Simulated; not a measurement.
**Quasiparticle gap of SiSO (1T monolayer (Janus))**

How far does one-shot GW move the PBEsol gap of SiSO (1T monolayer (Janus))?

Main program and level: unnamed code; PBEsol, then G0W0 on it, plane waves, PAW.

**1. The structure**

The cell holds 3 atoms: 1 Si, 1 O and 1 S. Cell: a = 2.834 Å, b = 2.834 Å, c = 31.800 Å, α = 90.0°, β = 90.0°, γ = 120.0°. Vacuum lies along c.

The start is a generated structure, not a measured one. The Coulomb interaction is cut off across the vacuum.

The logs state that the PAW files were generated under PBE.

**2. Relaxing the structure**

The structure is relaxed first.

This step: DFT, PBEsol, plane waves, PAW; PAW set soft_1.

Contents of input.yaml:

```yaml
crystal:
  lattice:
    - [2.83383294, 0.0, 0.0]
    - [-1.41691647, 2.4541713161, 0.0]
    - [0.0, 0.0, 31.8]
  atoms:
    - { symbol: Si, position: [0.0, 0.0, 0.5] }
    - { symbol: O, position: [0.3333333333, 0.6666666667, 0.5362105059] }
    - { symbol: S, position: [0.6666666667, 0.3333333333, 0.4637894941] }
  periodic: [true, true, false]
kpoints:
  mp_grid: { grid: [9, 9, 1] }
hamiltonian:
  xc: pbesol
  pseudopotentials: { kind: paw, paw: { folder: soft_1 }, xc_functional: pbe }
scf:
  occupations: { method: fermi_dirac, width: 0.02 }
relax:
  f_tol: 0.01
  max_steps: 100
  cell: {}
```

Command:

```
dft run input.yaml --threads 4 --pin off --max-ram 17510MiB --backend cpu --events-out ev --progress --plain --runs-dir out
```

Numbers of over 12 decimals in the logs are rounded to 6 here.

Output:

```text
Engine: dft, aarch64-unknown-linux-gnu
Pseudopotentials: kind: paw
Pseudopotential: Si, paw, valence charge 4, recommended cutoff 420 eV (normal), soft_1/Si.paw
Pseudopotential: O, paw, valence charge 6, recommended cutoff 420 eV (normal), soft_1/O.paw
Pseudopotential: S, paw, valence charge 6, recommended cutoff 420 eV (normal), soft_1/S.paw
Functional definition: PBEsol
  exchange = pbesol_x
  correlation = pbesol_c
Crystal: 3 atoms, lattice volume = 221.160 Å³
Basis set: ecut = 420 eV, 4367 PW (Γ), exchange–correlation on 40×40×432 points (8 copies of the dense FFT grid, shifted against one another)
Bands: 12, of which v1, the nominal top of the filled ones, is band 8 counted from 1 (7 counted from 0)
Symmetry: 6 space group operations
Space group: P3m1 (ITA 156), of the structure as read, at distance tolerance 6.0e-5 Å
k-points: 12 of 81 (time reversal used)
Non-local potential: Si, projectors of the file, l = 0: 2, l = 1: 2, l = 2: 1
Non-local potential: O, projectors of the file, l = 0: 2, l = 1: 2, l = 2: 1
Non-local potential: S, projectors of the file, l = 0: 2, l = 1: 2, l = 2: 1
PAW form: soft (Blöchl's): semilocal exchange-correlation on the pseudo side does not see the compensation charge
PAW frozen core: Si, regenerated for the run's functional, and the local potential with it (the file was generated under x = pbe(κ = 0.804, μ = 0.219515), c = pbe(β = 0.066725))
PAW frozen core: O, regenerated for the run's functional, and the local potential with it (the file was generated under x = pbe(κ = 0.804, μ = 0.219515), c = pbe(β = 0.066725))
PAW frozen core: S, regenerated for the run's functional, and the local potential with it (the file was generated under x = pbe(κ = 0.804, μ = 0.219515), c = pbe(β = 0.066725))
PAW one-centre angular grid: Si, 110 points (default); XC on 64 Gauss nodes
PAW one-centre angular grid: O, 110 points (default); XC on 64 Gauss nodes
PAW one-centre angular grid: S, 110 points (default); XC on 64 Gauss nodes
Initial density: superposition of atomic densities (neutral atoms: chi_scale 0, normalization atom)
Initial wavefunctions: pseudopotential atomic-orbital guess
Functional: x = pbesol(κ = 0.804, μ = 0.123457), c = pbesol(β = 0.046)
SCF iter   1: F=—  HF=-2068.247649 eV  |F-HF|=—  |Δ(HF+E_count)|=         —  Δρ=4.54e-2  dr2=7.27e0  ethr=3.10e-3  ⟨swp⟩=19.1  Hψ=2393  notcnv=0
preconditioner: auto → none  [insulator: Δε(μ)=3.263 eV  Ē_g=14.505 eV  σ=0.020 eV  W_gap=1.00  n_scr=16 (ndim 8)  ℏωp=10.0 eV  f_vac=0.800  D(μ)=0.00/eV (n_scr^D=0)  ε∞_Penn≈1.5]
SCF iter   2: F=—  HF=-2074.050860 eV  |F-HF|=—  |Δ(HF+E_count)|=    5.80e0  Δρ=1.26e-1  dr2=2.34e2  ethr=3.10e-3  ⟨swp⟩=9.4  Hψ=832  notcnv=0  defer=8  recentre
preconditioner: auto → LDOS  [insulator: Δε(μ)=0.214 eV  Ē_g=10.519 eV  σ=0.020 eV  W_gap=0.99  n_scr=16 (ndim 8)  ℏωp=10.0 eV  f_vac=0.807  D(μ)=0.11/eV (n_scr^D=2)  ε∞_Penn≈1.9  β→1.0]
SCF iter   3: F=—  HF=-2067.637605 eV  |F-HF|=—  |Δ(HF+E_count)|=    6.41e0  Δρ=3.41e-2  dr2=4.47e0  ethr=3.10e-3  ⟨swp⟩=6.8  Hψ=747  notcnv=0
SCF iter   4: F=—  HF=-2067.042797 eV  |F-HF|=—  |Δ(HF+E_count)|=   5.95e-1  Δρ=1.91e-2  dr2=1.30e0  ethr=3.10e-3  ⟨swp⟩=4.7  Hψ=430  notcnv=0
SCF iter   5: F=—  HF=-2066.788386 eV  |F-HF|=—  |Δ(HF+E_count)|=   2.54e-1  Δρ=3.24e-3  dr2=3.58e-2  ethr=3.10e-3  ⟨swp⟩=5.1  Hψ=479  notcnv=0
SCF iter   6: F=—  HF=-2066.783666 eV  |F-HF|=—  |Δ(HF+E_count)|=   4.72e-3  Δρ=1.64e-3  dr2=9.46e-3  ethr=2.24e-4  ⟨swp⟩=5.5  Hψ=504  notcnv=0
SCF iter   7: F=—  HF=-2066.781646 eV  |F-HF|=—  |Δ(HF+E_count)|=   2.02e-3  Δρ=4.18e-4  dr2=6.19e-4  ethr=5.91e-5  ⟨swp⟩=3.6  Hψ=303  notcnv=0
SCF iter   8: F=—  HF=-2066.781604 eV  |F-HF|=—  |Δ(HF+E_count)|=   4.18e-5  Δρ=1.28e-4  dr2=2.34e-4  ethr=3.87e-6  ⟨swp⟩=4.5  Hψ=363  notcnv=0
SCF iter   9: F=—  HF=-2066.781593 eV  |F-HF|=—  |Δ(HF+E_count)|=   1.09e-5  Δρ=7.49e-5  dr2=1.41e-4  ethr=1.46e-6  ⟨swp⟩=1.7  Hψ=206  notcnv=0
SCF iter  10: F=—  HF=-2066.781576 eV  |F-HF|=—  |Δ(HF+E_count)|=   1.73e-5  Δρ=5.01e-5  dr2=2.46e-5  ethr=8.84e-7  ⟨swp⟩=4.4  Hψ=333  notcnv=0
SCF iter  11: F=—  HF=-2066.781613 eV  |F-HF|=—  |Δ(HF+E_count)|=   3.74e-5  Δρ=1.01e-5  dr2=4.63e-7  ethr=1.54e-7  ⟨swp⟩=2.7  Hψ=239  notcnv=0
SCF iter  12: F=-2066.781613 eV  HF=-2066.781613 eV  |F-HF|=1.29e-9  |Δ(HF+E_count)|=   1.65e-7  Δρ=3.28e-6  dr2=2.39e-8  ethr=6.25e-10  ⟨swp⟩=9.5  Hψ=900  notcnv=0
SCF 1 converged in 12 iterations: F = -2066.781613 eV  dr2 = 2.39e-8
  greatest PAW one-centre occupation: 0.871 electrons in one spin orbital (limit 2), on the S atom at site 2 (counted from 0), in its partial waves of l = 0
relax step   1: F+E_penalty+E_count = -2066.78161344 eV  Δ(F+E_penalty+E_count) = +0.000e0 eV  max|allowed force component| = 1.081e1 eV/Å  Δτ_max = 0.0000 Å  P = +20.165 N/m  Ω = 221.160 Å³  fix = [c, alpha, beta]  reactions: c +0.000 N/m  (12 SCF iters, dr2 threshold 1.00e-7 eV, accepted)
[... from here on, the SCF cycles and remarks between the steps are left out ...]
relax step   2: F+E_penalty+E_count = -2068.38080767 eV  Δ(F+E_penalty+E_count) = -1.599e0 eV  max|allowed force component| = 1.369e0 eV/Å  Δτ_max = 0.1421 Å  P = +0.693 N/m  Ω = 243.247 Å³  energy of the carried Pulay correction = -4.978e-3 eV  fix = [c, alpha, beta]  reactions: c +0.000 N/m  (9 SCF iters, dr2 threshold 3.00e-7 eV, accepted)
relax step   3: F+E_penalty+E_count = -2068.40701020 eV  Δ(F+E_penalty+E_count) = -2.620e-2 eV  max|allowed force component| = 2.861e-1 eV/Å  Δτ_max = 0.0208 Å  P = +0.067 N/m  Ω = 244.038 Å³  energy of the carried Pulay correction = -5.147e-3 eV  fix = [c, alpha, beta]  reactions: c +0.000 N/m  (7 SCF iters, dr2 threshold 3.00e-7 eV, accepted)
relax step   4: F+E_penalty+E_count = -2068.40825001 eV  Δ(F+E_penalty+E_count) = -1.240e-3 eV  max|allowed force component| = 3.495e-2 eV/Å  Δτ_max = 0.0074 Å  P = +0.017 N/m  Ω = 244.332 Å³  energy of the carried Pulay correction = -5.210e-3 eV  fix = [c, alpha, beta]  reactions: c +0.000 N/m  (7 SCF iters, dr2 threshold 3.00e-7 eV, accepted)
relax step   5: F+E_penalty+E_count = -2068.40832247 eV  Δ(F+E_penalty+E_count) = -7.246e-5 eV  max|allowed force component| = 4.409e-3 eV/Å  Δτ_max = 0.0019 Å  P = +0.017 N/m  Ω = 244.207 Å³  energy of the carried Pulay correction = -5.183e-3 eV  fix = [c, alpha, beta]  reactions: c +0.000 N/m  (5 SCF iters, dr2 threshold 7.63e-8 eV, accepted)
relax step   6: F+E_penalty+E_count = -2068.41734227 eV  Δ(F+E_penalty+E_count) = -9.020e-3 eV  max|allowed force component| = 6.644e-3 eV/Å  Δτ_max = 0.0000 Å  P = +0.239 N/m  Ω = 244.207 Å³  fix = [c, alpha, beta]  reactions: c +0.000 N/m  stress off target by 2.39e-1 N/m on what of the cell is left free  SCF on the basis re-selected at this cell (its energy is not comparable with the rows above)  (8 SCF iters)
relax step   7: F+E_penalty+E_count = -2068.41739081 eV  Δ(F+E_penalty+E_count) = -4.853e-5 eV  max|allowed force component| = 7.834e-3 eV/Å  Δτ_max = 0.0011 Å  P = +0.080 N/m  Ω = 244.650 Å³  energy of the carried Pulay correction = -8.555e-5 eV  fix = [c, alpha, beta]  reactions: c +0.000 N/m  (5 SCF iters, dr2 threshold 9.43e-8 eV, accepted)
relax step   8: F+E_penalty+E_count = -2068.41737088 eV  Δ(F+E_penalty+E_count) = +1.993e-5 eV  max|allowed force component| = 4.657e-4 eV/Å  Δτ_max = 0.0001 Å  P = +0.003 N/m  Ω = 244.827 Å³  energy of the carried Pulay correction = -1.200e-4 eV  fix = [c, alpha, beta]  reactions: c +0.000 N/m  (6 SCF iters, dr2 threshold 1.05e-8 eV, accepted)
relax step   9: F+E_penalty+E_count = -2068.41749886 eV  Δ(F+E_penalty+E_count) = -1.280e-4 eV  max|allowed force component| = 4.293e-4 eV/Å  Δτ_max = 0.0000 Å  P = +0.004 N/m  Ω = 244.827 Å³  fix = [c, alpha, beta]  reactions: c +0.000 N/m  stress off target by 4.44e-3 N/m on what of the cell is left free  SCF on the basis re-selected at this cell (its energy is not comparable with the rows above)  (7 SCF iters)
basis re-selected at this cell: Δ(F+E_penalty+E_count) = -1.280e-4 eV, ΔP = +0.001 N/m vs the last step (what re-selecting the basis moved, of the pressure what is left beyond the Pulay correction that the steps carried, after the strain that the cell walked since its last selection, with what the two solves' SCF thresholds leave and, on support functions, any second-order correction that the steps lacked; it is no m [...]
SCF converged after 7 iterations
Free energy (F): -2068.417499 eV
Harris-Foulkes:  -2068.417499 eV  (|F-HF|=3.53e-8)
Internal energy: -2068.417499 eV  (E = F + TS)
E sigma→0 (E₀):  -2068.417499 eV
Fermi energy:    -4.785869 eV
--- Per-component energies (eV) ---
  E_band       = -215.162782
  E_kinetic    = 322.814466
  E_local      = -20576.103269  (includes V_loc(G=0)·N_el)
  E_nonlocal   = 107.317465
  E_hartree    = 10104.776901
  E_xc         = -217.153601
  E_vxc        = -224.579869  (∫ρ·V_xc dr)
  E_paw        = -1246.583557  (= ΣΔE_a)
  E_vpaw       = -54.166258  (= ΣTr[D̂ρ^β])
  E_aug_tail   = 0.000801  (compensation charges beyond the density's cutoff)
  E_ewald      = 9436.384497
  E_core_change = 0.128798  (= ΣΔE_core)
  E_smearing   = -0.000000  (= −TS)
  E_closure    = 0.000000  (closes the sum)
  Σ components = -2068.417499   (vs F -2068.417499, Δ=0.00e0)
--- Forces (eV/Å), atoms counted from 1 ---
  atom   1  Si     0.00000000    -0.00000000    -0.00042963
  atom   2  O      0.00000000     0.00000000     0.00013894
  atom   3  S      0.00000000    -0.00000000     0.00028962
  max |Σ_I F_I| component: 1.07e-6 eV/Å
--- 2D stress c σ (N/m, compression-positive) ---
        0.004439      -0.000000      -0.000000
       -0.000000       0.004439      -0.000000
       -0.000000      -0.000000       0.000000
  P = ½ c Tr σ = 0.0044 N/m
--- Relaxed structure (7 steps of the walk, 7 accepted, 2 SCFs on fresh bases) ---
  F+E_penalty+E_count = -2068.41749886 eV   max|allowed force component| = 4.293e-4 eV/Å   (the final SCF, on the basis selected at the relaxed cell)
  cell:  # Å, volume = 244.8272 Å³
    - [2.981611, 0.0, 0]
    - [-1.490805, 2.582151, 0]
    - [0, 0, 31.8]
  atoms:
    - { symbol: Si, position: [0, 0, 0.505301] }
    - { symbol: O, position: [0.333333, 0.666667, 0.532544] }
    - { symbol: S, position: [0.666667, 0.333333, 0.462155] }
```

Run time: 12 s. Hardware: 4 threads of Arm Neoverse V1, shared host; peak memory 0.43 GiB; 40 s of CPU time.

Relaxation path:

```csv
step,energy less that of the first step (eV),largest force component (eV/Å),volume (Å³)
1,0.0000,10.8075,221.16
2,-1.5992,1.3690,243.25
3,-1.6254,0.2861,244.04
4,-1.6266,0.0350,244.33
5,-1.6267,0.0044,244.21
6*,-1.6357,0.0066,244.21
7,-1.6358,0.0078,244.65
8,-1.6358,0.0005,244.83
9*,-1.6359,0.0004,244.83
```

Relaxation steps marked * repeat the geometry before them on a plane-wave basis chosen anew for their cell, so energy and pressure can jump there.

Forces are held to the 6 operations that the run works with; a distortion that breaks them can't arise in this run.

```csv
cell as run,before,after,change
a (Å),2.834,2.982,+5.2 %
b (Å),2.834,2.982,+5.2 %
```

The atoms that moved most (Å, along periodic axes as changes of fractional coordinates times the final cell, across vacuum about the mean position):

```csv
atom,dx,dy,dz,length
Si1,0.000,0.000,0.169,0.169
O2,0.000,0.000,-0.117,0.117
S3,0.000,0.000,-0.052,0.052
```

Final coordinates:

```xyz
3
Lattice="2.9816 0.0000 0.0000 -1.4908 2.5822 0.0000 0.0000 0.0000 31.8000" Properties=species:S:1:pos:R:3
Si    0.0000    0.0000   16.0686
O     0.0000    1.7214   16.9349
S     1.4908    0.8607   14.6965
```

**3. Bands along the symmetry lines**

Levels along a band path and on the mesh show where this functional puts the band edges.

The cell differs from the one that the last finished run ended in (c 31.800 → 27.700 Å).

Contents of input.yaml:

```yaml
crystal:
  lattice:
    - [2.9816107688, 0.0, 0.0]
    - [-1.4908053844, 2.58215067, 0.0]
    - [0.0, 0.0, 27.7]
  atoms:
    - { symbol: Si, position: [0.0, 0.0, 0.509127614] }
    - { symbol: O, position: [0.3333333333, 0.6666666667, 0.540403649] }
    - { symbol: S, position: [0.6666666667, 0.3333333333, 0.459596351] }
  periodic: [true, true, false]
kpoints:
  mp_grid: { grid: [9, 9, 1] }
  band_path:
    path:
      - [0, 0, 0]
      - [0.5, 0, 0]
      - [0.3333333333333, 0.3333333333333, 0]
      - [0, 0, 0]
    npoints: 10
hamiltonian:
  xc: pbesol
  pseudopotentials: { kind: paw, paw: { folder: soft_1 }, xc_functional: pbe }
scf:
  occupations: { method: fermi_dirac, width: 0.02 }
  n_extra_bands: 5
output:
  eigenvalues: true
  forces: true
  stress: true
  write_density: true
  write_potential: true
  elf: true
  volumetric_format: npy
```

Output:

```text
[...]
Crystal: 3 atoms, lattice volume = 213.261 Å³
Basis set: ecut = 420 eV, 4077 PW (Γ), exchange–correlation on 40×40×384 points (8 copies of the dense FFT grid, shifted against one another)
Bands: 13, of which v1, the nominal top of the filled ones, is band 8 counted from 1 (7 counted from 0)
Symmetry: 6 space group operations
[...]
k-points: 12 of 81 (time reversal used)
[...]
SCF iter   1: F=—  HF=-2069.653359 eV  |F-HF|=—  |Δ(HF+E_count)|=         —  Δρ=4.44e-2  dr2=4.36e0  ethr=3.10e-3  ⟨swp⟩=17.0  Hψ=2257  notcnv=0
[...]
SCF iter   9: F=-2068.417494 eV  HF=-2068.417494 eV  |F-HF|=6.58e-9  |Δ(HF+E_count)|=   1.81e-7  Δρ=3.47e-6  dr2=1.11e-8  ethr=6.25e-10  ⟨swp⟩=27.4  Hψ=2097  notcnv=0
SCF 1 converged in 9 iterations: F = -2068.417494 eV  dr2 = 1.11e-8
[...]
NSCF: frozen V_eff on 31 k-points
WARN: The output density's exchange-correlation potential varies sharply where the density is thin. Do not read a vacuum level from v_tot or v_xc, or from such a field of the output density. On a cell that repeats whose density bears no net charge and no dipole along the vacuum's axis use v_es (v_loc + v_h of the components); under efield.dipole_correction with no amplitude use v_es + v_field, which holds any externa [...]
SCF converged after 9 iterations
Free energy (F): -2068.417494 eV
[...]
Internal energy: -2068.417494 eV  (E = F + TS)
E sigma→0 (E₀):  -2068.417494 eV
Fermi energy:    -4.785922 eV
[...]
--- Forces (eV/Å), atoms counted from 1 ---
  atom   1  Si     0.00000000    -0.00000000    -0.00043223
  atom   2  O      0.00000000     0.00000000     0.00009136
  atom   3  S      0.00000000    -0.00000000     0.00027295
  max |Σ_I F_I| component: 6.79e-5 eV/Å
--- 2D stress c σ (N/m, compression-positive) ---
        0.004395       0.000000       0.000000
        0.000000       0.004395       0.000000
        0.000000       0.000000       0.000000
  P = ½ c Tr σ = 0.0044 N/m
--- Band table (eV; the first three rows and the last of 12) ---
  k-point 0: bands = [... 4 lower, -10.1612, -8.4532, -5.3861, -5.3861, -4.1996, -0.5494 (-0.5549°), -0.0189, 0.4363, ... 1 higher]
  k-point 1: bands = [... 4 lower, -10.3199, -8.2665, -6.6796, -5.6530, -3.5941, -0.3507 (-0.3539°), 0.0023 (0.0001°), 0.3354, ... 1 higher]
  k-point 2: bands = [... 4 lower, -10.6899, -8.9220, -8.0048, -6.2149, -2.6246, -0.9863 (-0.9863°), 0.2166 (0.2160°), 1.0501, ... 1 higher]
  k-point 11: bands = [... 4 lower, -12.1940, -11.5200, -8.4983, -7.7120, -2.0045, 0.0858, 1.5504, 2.3872, ... 1 higher]
  ° read free of the cell's end (the report's vacuum.weakly_bound_levels)
```

Elapsed: 3.8 s, on 4 threads; peak memory 0.42 GiB.

Reading the cycles: dr2 is the Hartree energy of the density residual (eV), the measure of convergence; HF is the Harris–Foulkes estimate of the energy, which meets the free energy F at convergence.

Numbers from this step:

```yaml
filled_bands: 8
gap: 1.186 eV
valence_top_at: Γ
conduction_bottom_at: Γ
least_direct_gap: 1.186 eV
cell_height: 27.70 Å
thickness_between_outer_atoms: 2.238 Å
ionisation_potential_top_face: 5.589 eV
electron_affinity_top_face: 4.402 eV
```

Over mesh and path the gap is 1.186 eV, direct, at k = Γ. The program's warnings for this run: xc potential rough in thin density.

Electronic bands along the path, in eV, zero at the top of the highest nominally filled band; v1 is the highest filled band, c1 the lowest empty one:

```csv
point,v4,v3,v2,v1,c1,c2,c3,c4
Γ,-4.78,-3.07,0.00,0.00,1.19,4.84,5.37,5.82
halfway,-5.40,-3.99,-2.60,-0.97,2.78,4.38,5.66,6.68
M,-5.94,-4.26,-2.70,-1.68,1.35,5.02,5.45,7.59
halfway,-6.79,-4.73,-2.92,-2.42,2.62,6.09,6.54,7.12
K,-6.81,-6.13,-3.11,-2.33,3.38,5.47,6.94,7.77
halfway,-5.92,-3.94,-2.77,-1.87,3.39,4.91,6.26,7.10
Γ,-4.78,-3.07,0.00,0.00,1.19,4.84,5.37,5.82
```

ELF in the ca plane at fractional y = 0.000, with atoms of Si within 0.2 Å of it. It is the smooth field of the valence electrons, not physical close to the nuclei.

Ten even steps from '0' (0.00) to '9' (0.81), each cell a mean:
```
00000000000000001245333320000000000000000000
00000000000000235678535531000000000000000000
00000000000002578998535664200000000000000000
00000000000014799997324776310000000000000000
00000000000014799997435775310000000000000000
00000000000001357888645653100000000000000000
00000000000000012466424421000000000000000000
00000000000000000133242220000000000000000000
```
Columns run along c (16.0 Å, from fractional 0.24 to 0.81 of the cell), rows up along a (3.0 Å). Atoms in or near the plane, at fractional coordinates: Si at (0.51, 0.00).

Valence density in the ca plane at fractional y = 0.000, with atoms of Si within 0.2 Å of it. It is the smooth field of the valence electrons, not physical close to the nuclei.

Ten even steps from '0' (0.00 e/Å³) to '9' (0.67 e/Å³), each cell a mean:
```
00000000000000000001355323320000000000000000
00000000000000000013567545421000000000000000
00000000000000000135887555641000000000000000
00000000000000000147996446752000000000000000
00000000000000000136996545652000000000000000
00000000000000000124677555531000000000000000
00000000000000000012356434420000000000000000
00000000000000000001245212310000000000000000
```
Columns run along c (16.0 Å, from fractional 0.20 to 0.77 of the cell), rows up along a (3.0 Å). Atoms in or near the plane, at fractional coordinates: Si at (0.51, 0.00).

(Part 1 of 2 ends here.)

[Paths, hosts, dates, memory and timing lines, banners, echoed tables and standing remarks are left out of the program output.]

[Logs are printed without paths, hosts, clocks, repeated set-up lines and the standing remarks that a program may print on its own settings, such as how far it seeks lower states.]

[Runs of the session that timed out or met a known fault of the program may be left out.]

[Cells called generated may have been cut or substituted from an entry of the Crystallography Open Database or the Materials Project.]

[Hosts, paths, dates, database ids (printed as entryN), source tags and the programs' standing remarks are cut or masked in the printed files.]
